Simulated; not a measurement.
# TlBr (model cell, started as wurtzite): heat capacity C_V against temperature, fitted and tested on a withheld row

System: TlBr (model cell, started as wurtzite), 2 Tl and 2 Br in the cell, space group P6_3/mmc. Cell as run: a = 5.553, b = 5.553, c = 6.531 Å, angles 90.0, 90.0, 120.0°, 4 atoms. From the study “TlBr (model cell, started as wurtzite): from the cell to its phonons”.

Method: DFT PBEsol, scalar-relativistic, plane waves, PAW; PAW set soft_1. Settings shared by all rows: cutoff 420 eV, 8×8×6 k-mesh, 2×2×2 q-mesh, fixed occupations, PAW set soft 1. The program's warnings: phonon interpolation lacks quadrupole term and structure snapped to symmetry. Without the field, the optical modes at Γ span 18 to 76 cm⁻¹. With the macroscopic field of the longitudinal modes the top of the zone-centre spectrum lies at 111 cm⁻¹, against 76 cm⁻¹ without it. Spin-orbit coupling is left out, which can matter for the heavy elements here. The starting cell was built on a prototype and not taken from a measurement, so the phase need not exist. These are harmonic frequencies at zero temperature: anharmonic shifts, linewidths and thermal expansion are left out.

Harmonic thermodynamic functions per atom, from the density of states. Interpolated from a 2×2×2 q mesh.

Results; the value marked ? is withheld:

```
temperature (K)  heat capacity C_V (J/mol-atom/K)
              0                              0.00
             50                             20.06
            100                             23.52
            200                             24.57
            300                                 ?
            400                             24.85
            500                             24.88
            600                             24.90
            700                             24.91
            800                             24.92
            900                             24.92
           1000                             24.92
```

Fit the rows given and predict the heat capacity C_V at temperature = 300 K.

**Law.** At high temperature the harmonic heat capacity approaches 3R as C_V = 3R (1 − Θ²/20T² + b/T⁴), a parabola in 1/T², with Θ the second-moment Debye temperature. Only rows above 0.85 × 3R are used. In symbols, C_V = c0 + c1 w + c2 w², w = 10⁴/T², with heat capacity C_V in J/mol-atom/K.

**Fit.** Least squares on 9 rows gives c0 = 24.9401, c1 = -1.495 and c2 = 0.07485.

```
temperature (K)         w  computed     fit  computed − fit
            100         1     23.52  23.520           0.000
            200      0.25     24.57  24.571          -0.001
            400    0.0625     24.85  24.847           0.003
            500      0.04     24.88  24.880           0.000
            600  0.027778     24.90  24.899           0.001
            700  0.020408     24.91  24.910           0.000
            800  0.015625     24.92  24.917           0.003
            900  0.012346     24.92  24.922          -0.002
           1000      0.01     24.92  24.925          -0.005
```

The intercept, 24.94, stands against 3R = 24.94 J/(mol K). From the linear term, Θ = √(−20 × 10⁴ c1 / c0) = 109 K.

**Prediction.** At temperature = 300 K, w = 0.11111, so the law predicts 24.775 J/mol-atom/K. The computed value is 24.77 J/mol-atom/K, within one unit of its last digit of the prediction. The row lies between fitted rows, so this is an interpolation. The miss is of the size of the rounding of the printed values.

Cost of the run (DFPT phonons, PBEsol, TlBr, 4 atoms, k-mesh 8×8×6, cutoff 420 eV, q-mesh 2×2×2): 3.8 min of wall time on 4 threads of Arm Neoverse V1, shared host.

[Logs are printed without paths, hosts, clocks, repeated set-up lines and the standing remarks that a program may print on its own settings, such as how far it seeks lower states.]

[Hosts, paths, dates, database ids (printed as entryN), source tags and the programs' standing remarks are cut or masked in the printed files.]
